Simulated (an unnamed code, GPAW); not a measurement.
# Cl/Al(111): work function by functional and basis

Aim: the work function of both faces of Cl/Al(111), and its spread over functionals and bases.

Main program and level: GPAW 26.7.0 and the unnamed code; unnamed-code plane waves; slab in vacuum with a dipole correction, relaxation; PAW set soft_1, in the first sound run; inputs show where later runs differ.

## (1) Set-up

The cell holds 18 atoms: 16 Al and 2 Cl. Cell: a = 5.728 Å, b = 5.728 Å, c = 26.673 Å, α = 90.0°, β = 90.0°, γ = 60.0°. Vacuum lies along c.

## (2) Relaxation

The atoms are relaxed first, since the surface dipole, and with it the work function, follows the positions of the outer layers. The lowest 8 atoms are held at bulk positions and keep their forces.

Contents of input.yaml:

```yaml
crystal:
  lattice:
    - [5.7275649276, 0.0, 0.0]
    - [2.8637824638, 4.9602167291, 0.0]
    - [0.0, 0.0, 26.6727781015]
  atoms:
    - { symbol: Al, position: [0.0, 0.0, 0.3374226699] }
    - { symbol: Al, position: [0.1666666666, 0.1666666666, 0.4250876511] }
    - { symbol: Al, position: [0.3333333334, 0.3333333334, 0.5127526322] }
    - { symbol: Al, position: [0.0, 0.0, 0.6004176134] }
    - { symbol: Al, position: [0.0, 0.5, 0.3374226699] }
    - { symbol: Al, position: [0.1666666667, 0.6666666666, 0.4250876511] }
    - { symbol: Al, position: [0.3333333334, 0.8333333334, 0.5127526322] }
    - { symbol: Al, position: [0.0, 0.5, 0.6004176134] }
    - { symbol: Al, position: [0.5, 0.0, 0.3374226699] }
    - { symbol: Al, position: [0.6666666666, 0.1666666666, 0.4250876511] }
    - { symbol: Al, position: [0.8333333334, 0.3333333334, 0.5127526322] }
    - { symbol: Al, position: [0.5, 0.0, 0.6004176134] }
    - { symbol: Al, position: [0.5, 0.5, 0.3374226699] }
    - { symbol: Al, position: [0.6666666666, 0.6666666666, 0.4250876511] }
    - { symbol: Al, position: [0.8333333333, 0.8333333334, 0.5127526322] }
    - { symbol: Al, position: [0.5, 0.5, 0.6004176134] }
    - { symbol: Cl, position: [0.1666666667, 0.1666666667, 0.6625773301] }
    - { symbol: Cl, position: [0.6666666667, 0.1666666667, 0.6625773301] }
kpoints:
  mp_grid: { grid: [7, 7, 1] }
hamiltonian:
  xc: pbe
  pseudopotentials: { kind: paw, paw: { folder: soft_1 } }
scf:
  occupations: { method: fermi_dirac, width: 0.1 }
efield:
  axis: 3
  dipole_correction: true
  ramp_width: 0.05
relax:
  f_tol: 0.02
  max_steps: 60
  constraints: [{ sites: [0, 1, 4, 5, 8, 9, 12, 13] }]
output:
  write_potential: true
  write_density: true
  volumetric_format: npy
```

Run with:

```bash
$ dft run input.yaml --threads 4 --pin off --max-ram 8192MiB --backend cpu --events-out ev --progress --plain --runs-dir out
```

Numbers of over 12 decimals in the logs are rounded to 6 here.

The program printed:

```text
Engine: dft, aarch64-unknown-linux-gnu
Pseudopotentials: kind: paw
Pseudopotential: Al, paw, valence charge 3, recommended cutoff 420 eV (normal), soft_1/Al.paw
Pseudopotential: Cl, paw, valence charge 7, recommended cutoff 420 eV (normal), soft_1/Cl.paw
Functional definition: PBE
  parameter kappa = 0.804
  parameter beta = 0.066725
  exchange = pbe_x(kappa = kappa, mu = beta*pi^2/3)
  correlation = pbe_c(beta = beta)
Crystal: 18 atoms, lattice volume = 757.773 Å³
Basis set: ecut = 420 eV, 14921 PW (Γ), exchange–correlation on 80×80×360 points (8 copies of the dense FFT grid, shifted against one another)
Bands: 49, of which v1, the nominal top of the filled ones, is band 31 counted from 1 (30 counted from 0)
Symmetry: 4 space group operations
Space group: Pm (ITA 6), of the structure as read, at distance tolerance 9.1e-5 Å
k-points: 16 of 49 (time reversal used)
Non-local potential: Al, projectors of the file, l = 0: 2, l = 1: 2, l = 2: 1
Non-local potential: Cl, projectors of the file, l = 0: 2, l = 1: 2, l = 2: 1
PAW form: soft (Blöchl's): semilocal exchange-correlation on the pseudo side does not see the compensation charge
PAW one-centre angular grid: Al, 110 points (default); XC on 64 Gauss nodes
PAW one-centre angular grid: Cl, 110 points (default); XC on 64 Gauss nodes
Initial density: superposition of atomic densities (neutral atoms: chi_scale 0, normalization atom)
Initial wavefunctions: pseudopotential atomic-orbital guess
Functional: x = pbe(κ = 0.804, μ = 0.219515), c = pbe(β = 0.066725)
SCF iter   1: F=—  HF=-10761.461637 eV  |F-HF|=—  |Δ(HF+E_count)|=         —  Δρ=1.88e-2  dr2=2.40e1  ethr=3.10e-3  p=-0.000 e·Å  D=-3.31e-9 V/Å  ΔV_dip=0.00 eV  dr2_dipole=7.31e-1  V_vac-E_F(+/−)=6.49/6.49 eV  ⟨swp⟩=9.3  Hψ=4667  notcnv=0  defer=10
efield: sawtooth ramp at fractional position 0.9750 (placed from the atoms, in the widest stretch of the axis that holds none; the zero of the levels goes with the place), width 0.0500; the density the first Hamiltonian is built on has a dipole p = -0.000 e·Å; the dipole correction subtracts the counter field D = -3.31e-9 V/Å, which shifts the + side's vacuum level by +0.00 eV against the − side's; the planar-averaged density in the ramp window peaks in size at 3.3e-7 e/Å³
preconditioner: auto → LDOS  [metal: Δε(μ)=0.029 eV  Ē_g=6.876 eV  σ=0.100 eV  W_gap=0.07  n_scr=80 (ndim 8)  ℏωp=10.3 eV  f_vac=0.510  D(μ)=7.33/eV (n_scr^D=28)  β→1.0]
SCF iter   2: F=—  HF=-10758.850032 eV  |F-HF|=—  |Δ(HF+E_count)|=    2.61e0  Δρ=1.12e-2  dr2=3.48e0  ethr=3.10e-3  p=0.237 e·Å  D=5.66e-2 V/Å  ΔV_dip=-1.51 eV  dr2_dipole=2.81e-1  V_vac-E_F(+/−)=2.43/3.94 eV  ⟨swp⟩=12.8  Hψ=4135  notcnv=0  defer=49
SCF iter   3: F=—  HF=-10758.391056 eV  |F-HF|=—  |Δ(HF+E_count)|=   4.59e-1  Δρ=3.08e-3  dr2=2.47e-1  ethr=3.10e-3  p=0.092 e·Å  D=2.20e-2 V/Å  ΔV_dip=-0.59 eV  dr2_dipole=2.27e-4  V_vac-E_F(+/−)=3.82/4.41 eV  ⟨swp⟩=9.2  Hψ=2563  notcnv=0  defer=21
SCF iter   4: F=—  HF=-10758.338332 eV  |F-HF|=—  |Δ(HF+E_count)|=   5.27e-2  Δρ=6.26e-4  dr2=1.24e-2  ethr=3.99e-4  p=0.108 e·Å  D=2.57e-2 V/Å  ΔV_dip=-0.69 eV  dr2_dipole=6.48e-4  V_vac-E_F(+/−)=3.52/4.20 eV  ⟨swp⟩=4.9  Hψ=1667  notcnv=0  defer=23
SCF iter   5: F=—  HF=-10758.338455 eV  |F-HF|=—  |Δ(HF+E_count)|=   1.24e-4  Δρ=2.03e-4  dr2=1.01e-3  ethr=2.01e-5  p=0.103 e·Å  D=2.47e-2 V/Å  ΔV_dip=-0.66 eV  dr2_dipole=3.18e-4  V_vac-E_F(+/−)=3.45/4.11 eV  ⟨swp⟩=2.4  Hψ=1386  notcnv=0  defer=22
SCF iter   6: F=—  HF=-10758.338545 eV  |F-HF|=—  |Δ(HF+E_count)|=   8.98e-5  Δρ=5.59e-5  dr2=7.59e-5  ethr=1.63e-6  p=0.100 e·Å  D=2.39e-2 V/Å  ΔV_dip=-0.64 eV  dr2_dipole=2.05e-5  V_vac-E_F(+/−)=3.46/4.09 eV  ⟨swp⟩=2.8  Hψ=1345  notcnv=0  defer=25
SCF iter   7: F=-10758.338553 eV  HF=-10758.338553 eV  |F-HF|=1.85e-7  |Δ(HF+E_count)|=   7.86e-6  Δρ=1.65e-5  dr2=5.50e-6  ethr=1.61e-8  p=0.098 e·Å  D=2.35e-2 V/Å  ΔV_dip=-0.63 eV  dr2_dipole=9.50e-8  V_vac-E_F(+/−)=3.46/4.09 eV  ⟨swp⟩=14.8  Hψ=8332  notcnv=0
SCF 1 converged in 7 iterations: F = -10758.338553 eV  dr2 = 5.50e-6
  greatest PAW one-centre occupation: 0.912 electrons in one spin orbital (limit 2), on the Cl atom at site 17 (counted from 0), in its partial waves of l = 0
relax step   1: F+E_penalty+E_count = -10758.33855288 eV  Δ(F+E_penalty+E_count) = +0.000e0 eV  max|allowed force component| = 2.188e0 eV/Å  Δτ_max = 0.0000 Å  (7 SCF iters, dr2 threshold 1.00e-5 eV, accepted)
Initial density: handed on by an earlier stage of this run
Initial wavefunctions: those handed on with the density
iter 1 solved again at ethr=4.70e-4 eV; its pass at ethr=3.10e-3 eV (dr2=2.91e-1 eV) is discarded
SCF iter   1: F=—  HF=-10758.851731 eV  |F-HF|=—  |Δ(HF+E_count)|=         —  Δρ=2.39e-3  dr2=3.59e-1  ethr=4.70e-4  p=0.098 e·Å  D=2.35e-2 V/Å  ΔV_dip=-0.63 eV  dr2_dipole=1.68e-1  V_vac-E_F(+/−)=3.50/4.12 eV  ⟨swp⟩=2.0  Hψ=3028  notcnv=0  defer=27
efield: sawtooth ramp at fractional position 0.9750 (handed on by an earlier solve), width 0.0500; the density the first Hamiltonian is built on has a dipole p = 0.098 e·Å; the dipole correction subtracts the counter field D = 2.35e-2 V/Å, which shifts the + side's vacuum level by -0.63 eV against the − side's; the planar-averaged density in the ramp window peaks in size at 2.1e-7 e/Å³
eigensolver tolerance schedule calibrated: the retry pair's looser diagonalisation under-reported the residual by θ = 0.19 (0.23/decade); ethr = c·dr2/N_el runs at the constant in force after the calibration composes with the one it found (an armed cap, an earlier calibration), c = 1.9e-2
preconditioner: auto → LDOS  [metal: Δε(μ)=0.089 eV  Ē_g=6.838 eV  σ=0.100 eV  W_gap=0.21  n_scr=80 (ndim 8)  ℏωp=10.3 eV  f_vac=0.524  D(μ)=7.94/eV (n_scr^D=40)  β→1.0]
SCF iter   2: F=—  HF=-10758.820742 eV  |F-HF|=—  |Δ(HF+E_count)|=   3.10e-2  Δρ=1.94e-3  dr2=5.57e-2  ethr=1.10e-4  p=0.021 e·Å  D=5.12e-3 V/Å  ΔV_dip=-0.14 eV  dr2_dipole=1.11e-3  V_vac-E_F(+/−)=3.94/4.08 eV  ⟨swp⟩=5.8  Hψ=2246  notcnv=0  defer=28
SCF iter   3: F=—  HF=-10758.807251 eV  |F-HF|=—  |Δ(HF+E_count)|=   1.35e-2  Δρ=7.36e-4  dr2=9.18e-3  ethr=1.70e-5  p=0.042 e·Å  D=9.98e-3 V/Å  ΔV_dip=-0.27 eV  dr2_dipole=5.52e-4  V_vac-E_F(+/−)=3.81/4.07 eV  ⟨swp⟩=3.6  Hψ=2112  notcnv=0  defer=27
SCF iter   4: F=—  HF=-10758.804759 eV  |F-HF|=—  |Δ(HF+E_count)|=   2.49e-3  Δρ=1.24e-4  dr2=2.51e-4  ethr=2.81e-6  p=0.033 e·Å  D=7.87e-3 V/Å  ΔV_dip=-0.21 eV  dr2_dipole=3.51e-6  V_vac-E_F(+/−)=3.86/4.07 eV  ⟨swp⟩=3.1  Hψ=1556  notcnv=0  defer=27
[...]
SCF 3 converged in 5 iterations: F = -10758.956612 eV  dr2 = 2.87e-5
relax step   3: F+E_penalty+E_count = -10758.95661205 eV  Δ(F+E_penalty+E_count) = -1.519e-1 eV  max|allowed force component| = 9.324e-2 eV/Å  Δτ_max = 0.1534 Å  (5 SCF iters, dr2 threshold 6.69e-5 eV, accepted)
[...]
relax step   4: F+E_penalty+E_count = -10758.96219520 eV  Δ(F+E_penalty+E_count) = -5.583e-3 eV  max|allowed force component| = 3.620e-2 eV/Å  Δτ_max = 0.0655 Å  (6 SCF iters, dr2 threshold 5.43e-7 eV, accepted)
SCF iter   1: F=—  HF=-10758.964303 eV  |F-HF|=—  |Δ(HF+E_count)|=         —  Δρ=4.49e-4  dr2=7.75e-3  ethr=1.51e-4  p=-0.080 e·Å  D=-1.91e-2 V/Å  ΔV_dip=0.51 eV  dr2_dipole=1.13e-3  V_vac-E_F(+/−)=4.55/4.04 eV  ⟨swp⟩=2.2  Hψ=1665  notcnv=0  defer=27
efield: sawtooth ramp at fractional position 0.9750 (handed on by an earlier solve), width 0.0500; the density the first Hamiltonian is built on has a dipole p = -0.080 e·Å; the dipole correction subtracts the counter field D = -1.91e-2 V/Å, which shifts the + side's vacuum level by +0.51 eV against the − side's; the planar-averaged density in the ramp window peaks in size at 1.8e-7 e/Å³
preconditioner: auto → LDOS  [metal: Δε(μ)=0.084 eV  Ē_g=6.640 eV  σ=0.100 eV  W_gap=0.20  n_scr=80 (ndim 8)  ℏωp=10.3 eV  f_vac=0.520  D(μ)=7.47/eV (n_scr^D=28)  β→1.0]
SCF iter   2: F=—  HF=-10758.963445 eV  |F-HF|=—  |Δ(HF+E_count)|=   8.57e-4  Δρ=2.21e-4  dr2=8.56e-4  ethr=1.25e-5  p=-0.072 e·Å  D=-1.73e-2 V/Å  ΔV_dip=0.46 eV  dr2_dipole=3.06e-6  V_vac-E_F(+/−)=4.50/4.04 eV  ⟨swp⟩=2.4  Hψ=1385  notcnv=0  defer=27
SCF iter   3: F=—  HF=-10758.963359 eV  |F-HF|=—  |Δ(HF+E_count)|=   8.69e-5  Δρ=8.44e-5  dr2=1.17e-4  ethr=1.38e-6  p=-0.075 e·Å  D=-1.80e-2 V/Å  ΔV_dip=0.48 eV  dr2_dipole=5.39e-6  V_vac-E_F(+/−)=4.52/4.04 eV  ⟨swp⟩=2.4  Hψ=1281  notcnv=0  defer=27
SCF iter   4: F=—  HF=-10758.963335 eV  |F-HF|=—  |Δ(HF+E_count)|=   2.31e-5  Δρ=1.15e-5  dr2=3.89e-6  ethr=1.89e-7  p=-0.075 e·Å  D=-1.78e-2 V/Å  ΔV_dip=0.47 eV  dr2_dipole=5.19e-8  V_vac-E_F(+/−)=4.51/4.04 eV  ⟨swp⟩=2.7  Hψ=1369  notcnv=0  defer=27
SCF iter   5: F=—  HF=-10758.963343 eV  |F-HF|=—  |Δ(HF+E_count)|=   7.51e-6  Δρ=3.71e-6  dr2=1.91e-7  ethr=6.28e-9  p=-0.075 e·Å  D=-1.78e-2 V/Å  ΔV_dip=0.47 eV  dr2_dipole=5.53e-11  V_vac-E_F(+/−)=4.51/4.04 eV  ⟨swp⟩=2.6  Hψ=1470  notcnv=0  defer=27
SCF iter   6: F=-10758.963343 eV  HF=-10758.963343 eV  |F-HF|=2.88e-8  |Δ(HF+E_count)|=   2.87e-7  Δρ=8.77e-7  dr2=1.18e-8  ethr=1.61e-10  p=-0.075 e·Å  D=-1.78e-2 V/Å  ΔV_dip=0.47 eV  dr2_dipole=3.23e-10  V_vac-E_F(+/−)=4.51/4.04 eV  ⟨swp⟩=11.1  Hψ=5729  notcnv=0
SCF 5 converged in 6 iterations: F = -10758.963343 eV  dr2 = 1.18e-8
relax step   5: F+E_penalty+E_count = -10758.96334327 eV  Δ(F+E_penalty+E_count) = -1.148e-3 eV  max|allowed force component| = 1.257e-2 eV/Å  Δτ_max = 0.0212 Å  (6 SCF iters, accepted)
NSCF: frozen V_eff on 16 k-points
the band table was solved once a step of the walk had ended and its energy, with any forces and stress, was formed, with the checks that follow a solve (5683 applications of the Hamiltonian). They found nothing against the state; the energy, forces and stress were not computed again (output.eigenvalues in the input reference)
WARN: The output density's exchange-correlation potential varies sharply where the density is thin. Do not read a vacuum level from v_tot or v_xc, or from such a field of the output density. On a cell that repeats whose density bears no net charge and no dipole along the vacuum's axis use v_es (v_loc + v_h of the components); under efield.dipole_correction with no amplitude use v_es + v_field, which holds any externa [...]
SCF converged after 6 iterations
Free energy (F): -10758.963343 eV
Harris-Foulkes:  -10758.963343 eV  (|F-HF|=2.88e-8)
Internal energy: -10758.715459 eV  (E = F + TS)
E sigma→0 (E₀):  -10758.839401 eV
Entropy (-TS):   -0.247884 eV (-13.771 meV/atom)
Fermi energy:    0.606399 eV
Dipole field:    D = -0.017817 V/Å  (p = -0.074611 e·Å, saw-weighted, corrected)
Work function:   Φ+ = 4.5127 eV   Φ− = 4.0375 eV
Levels:          The Fermi level and band energies are counted from a zero that moves with the ramp; work functions are not
--- Per-component energies (eV) ---
  E_band       = -282.843398
  E_kinetic    = 659.067073
  E_local      = -18555.641461  (includes V_loc(G=0)·N_el)
  E_nonlocal   = 222.841224
  E_hartree    = 9072.121886
  E_xc         = -812.769631
  E_vxc        = -692.756226  (∫ρ·V_xc dr)
  E_paw        = -8827.905447  (= ΣΔE_a)
  E_vpaw       = -61.017593  (= ΣTr[D̂ρ^β])
  E_aug_tail   = 0.000183  (compensation charges beyond the density's cutoff)
  E_efield     = 0.000665  (sawtooth field / dipole correction)
  E_vefield    = 0.424977  (∫n·V_field dr)
  E_ewald      = 7483.570048
  E_smearing   = -0.247884  (= −TS)
  E_closure    = 0.000000  (closes the sum)
  Σ components = -10758.963343   (vs F -10758.963343, Δ=0.00e0)
--- Forces (eV/Å), atoms counted from 1 ---
  atom   1  Al    -0.00000000     0.01742320    -0.00740599
  atom   2  Al     0.00000000     0.14015461     0.05013434
  atom   3  Al     0.00000000     0.00591441    -0.00417740
  atom   4  Al     0.00000000    -0.00704795    -0.00366210
  atom   5  Al    -0.00000000    -0.01334561    -0.06592056
  atom   6  Al    -0.00000000    -0.14537253     0.02756096
  atom   7  Al     0.00000000    -0.00172289    -0.00793540
  atom   8  Al     0.00000000    -0.00673859     0.01257400
  atom   9  Al    -0.00000000     0.01742320    -0.00740599
  atom  10  Al     0.00000000     0.14015461     0.05013434
  atom  11  Al     0.00000000     0.00591441    -0.00417740
  atom  12  Al     0.00000000    -0.00704795    -0.00366210
  atom  13  Al    -0.00000000    -0.01334561    -0.06592056
  atom  14  Al    -0.00000000    -0.14537253     0.02756096
  atom  15  Al     0.00000000    -0.00172289    -0.00793540
  atom  16  Al     0.00000000    -0.00673859     0.01257400
  atom  17  Cl     0.00000000     0.01074457    -0.00116723
  atom  18  Cl     0.00000000     0.01074457    -0.00116723
  max |Σ_I F_I| component: 1.85e-5 eV/Å
--- Band table (eV; the first three rows and the last of 16) ---
  k-point 0: bands = [... 27 lower, -1.2746, -1.2469, -0.9442, -0.7747, 0.2844, 0.4816, 0.7997, 0.9115, ... 14 higher]
  k-point 1: bands = [... 27 lower, -1.2453, -0.7736, -0.3564, -0.2957, 0.1696, 0.2093, 0.4772, 0.9065, ... 14 higher]
  k-point 2: bands = [... 27 lower, -0.4800, -0.3661, 0.0823, 0.3914, 0.4941, 0.7308, 0.8172, 1.5170, ... 14 higher]
  k-point 15: bands = [... 27 lower, -0.3044, -0.0337, 0.4235, 0.6075, 1.5895, 1.7778, 1.7858, 2.0797, ... 14 higher]
--- Relaxed structure (5 steps of the walk, 5 accepted, 0 SCFs on fresh bases) ---
  F+E_penalty+E_count = -10758.96334327 eV   max|allowed force component| = 1.257e-2 eV/Å
  atoms:
    - { symbol: Al, position: [-2.3129646349050073e-18, 0.0, 0.3374226699] }
    - { symbol: Al, position: [0.166667, 0.166667, 0.4250876511] }
    - { symbol: Al, position: [0.335704, 0.328592, 0.513904] }
    - { symbol: Al, position: [0.00517679, -0.010354, 0.601500] }
    - { symbol: Al, position: [-5.551115123125783e-17, 0.500000, 0.3374226699] }
    - { symbol: Al, position: [0.166667, 0.666667, 0.4250876511] }
    - { symbol: Al, position: [0.330782, 0.838437, 0.510977] }
    - { symbol: Al, position: [-0.00521796, 0.510436, 0.597658] }
    - { symbol: Al, position: [0.5, 0.0, 0.3374226699] }
    - { symbol: Al, position: [0.6666666667, 0.166667, 0.4250876511] }
    - { symbol: Al, position: [0.835704, 0.328592, 0.513904] }
    - { symbol: Al, position: [0.505177, -0.010354, 0.601500] }
    - { symbol: Al, position: [0.500000, 0.500000, 0.3374226699] }
    - { symbol: Al, position: [0.6666666667, 0.666667, 0.4250876511] }
    - { symbol: Al, position: [0.830782, 0.838437, 0.510977] }
    - { symbol: Al, position: [0.494782, 0.510436, 0.597658] }
    - { symbol: Cl, position: [0.159626, 0.180749, 0.671223] }
    - { symbol: Cl, position: [0.659626, 0.180749, 0.671223] }
```

Run time: 67 s. Hardware: 4 threads of Arm Neoverse V2, shared host; peak memory 1.3 GiB.

The steps of the relaxation:

```csv
step,energy less that of the first step (eV),largest force component (eV/Å)
1,0.0000,2.1876
2,-0.4662,1.0347
3,-0.6181,0.0932
4,-0.6236,0.0362
5,-0.6248,0.0126
```

The run keeps the 4 symmetry operations that it works with, so distortions that break them were not tested.

The atoms that moved most (Å):

```csv
atom,dx,dy,dz,length
Cl18,0.000,0.070,0.231,0.241
Cl17,0.000,0.070,0.231,0.241
Al8,0.000,0.052,-0.074,0.090
Al16,0.000,0.052,-0.074,0.090
Al4,0.000,-0.051,0.029,0.059
Al12,0.000,-0.051,0.029,0.059
Al7,0.000,0.025,-0.047,0.054
Al15,0.000,0.025,-0.047,0.054
```

The relaxed structure:

```cif
data_structure
_symmetry_space_group_name_H-M 'P 1'
_symmetry_Int_Tables_number 1
_cell_length_a 5.7276
_cell_length_b 5.7276
_cell_length_c 26.6728
_cell_angle_alpha 90.000
_cell_angle_beta 90.000
_cell_angle_gamma 60.000
_cell_volume 757.77
loop_
_atom_site_label
_atom_site_type_symbol
_atom_site_fract_x
_atom_site_fract_y
_atom_site_fract_z
_atom_site_occupancy
Al1 Al 0.00000 0.00000 0.33742 1
Al2 Al 0.16667 0.16667 0.42509 1
Al3 Al 0.33570 0.32859 0.51390 1
Al4 Al 0.00518 0.98965 0.60150 1
Al5 Al 0.00000 0.50000 0.33742 1
Al6 Al 0.16667 0.66667 0.42509 1
Al7 Al 0.33078 0.83844 0.51098 1
Al8 Al 0.99478 0.51044 0.59766 1
Al9 Al 0.50000 0.00000 0.33742 1
Al10 Al 0.66667 0.16667 0.42509 1
Al11 Al 0.83570 0.32859 0.51390 1
Al12 Al 0.50518 0.98965 0.60150 1
Al13 Al 0.50000 0.50000 0.33742 1
Al14 Al 0.66667 0.66667 0.42509 1
Al15 Al 0.83078 0.83844 0.51098 1
Al16 Al 0.49478 0.51044 0.59766 1
Cl17 Cl 0.15963 0.18075 0.67122 1
Cl18 Cl 0.65963 0.18075 0.67122 1
```

Numbers from this step:

* free energy: -10758.9633 eV
* smearing term TS: 0.2479 eV
* symmetry operations: 4
* upper work function: 4.513 eV
* lower work function: 4.037 eV
* dipole along the normal: -0.07461 e·Å
* dipole field: -0.01782 V/Å
* vacuum level above: 5.119 eV
* vacuum level below: 4.644 eV

The electrostatic potential energy of an electron (with the applied field's), less the Fermi level, planar mean oscillates, so the rows of the table below give means over windows of 2.22 Å about each position, cut where the curve ends. Its maxima inside the range that stand out by 2 % of the span (Å: eV): 9.0: -5.41, 10.2: -0.510, 11.4: -5.59, 12.4: -0.568, 13.6: -5.55, 14.8: -0.632, 16.0: -5.78, 17.0: -1.35. Its minima: 8.6: -6.02, 9.3: -6.11, 11.0: -6.17, 11.7: -6.19, 13.3: -6.17, 14.1: -6.13, 15.7: -6.15, 16.3: -6.59, 17.8: -3.85.

The electrostatic potential energy of an electron (with the applied field's), less the Fermi level, planar mean by z; means over each step:

```csv
z (Å),"electrostatic potential energy of an electron (with the applied field's), less the Fermi level, planar mean (eV)"
1.11,4.07
3.33,4.04
5.55,4.01
7.77,-0.00481
9.99,-3.98
12.21,-4.03
14.43,-4.08
16.65,-4.40
18.87,1.54
21.09,4.51
23.31,4.51
25.53,4.49
```

Table of valence density, planar mean by z:

```
z (Å)  valence density, planar mean (e/Å³)
    4                               6.3e-6
    5                               8.0e-5
    6                              0.00100
    7                               0.0125
    8                                0.104
    9                                0.184
   10                                0.176
   11                                0.181
   12                                0.185
   13                                0.183
   14                                0.183
   15                                0.180
   16                                0.184
   17                                0.196
   18                                0.337
   19                               0.0503
   20                              0.00169
   21                               7.3e-5
   22                               3.7e-6
```

The relaxation lowered the energy of the cell by 0.625 eV.

(Part 1 of 3 ends here.)

[Logs are printed without paths, hosts, clocks, repeated set-up lines and the standing remarks that a program may print on its own settings, such as how far it seeks lower states.]

[Hosts, paths, dates, database ids (printed as entryN), source tags and the programs' standing remarks are cut or masked in the printed files.]
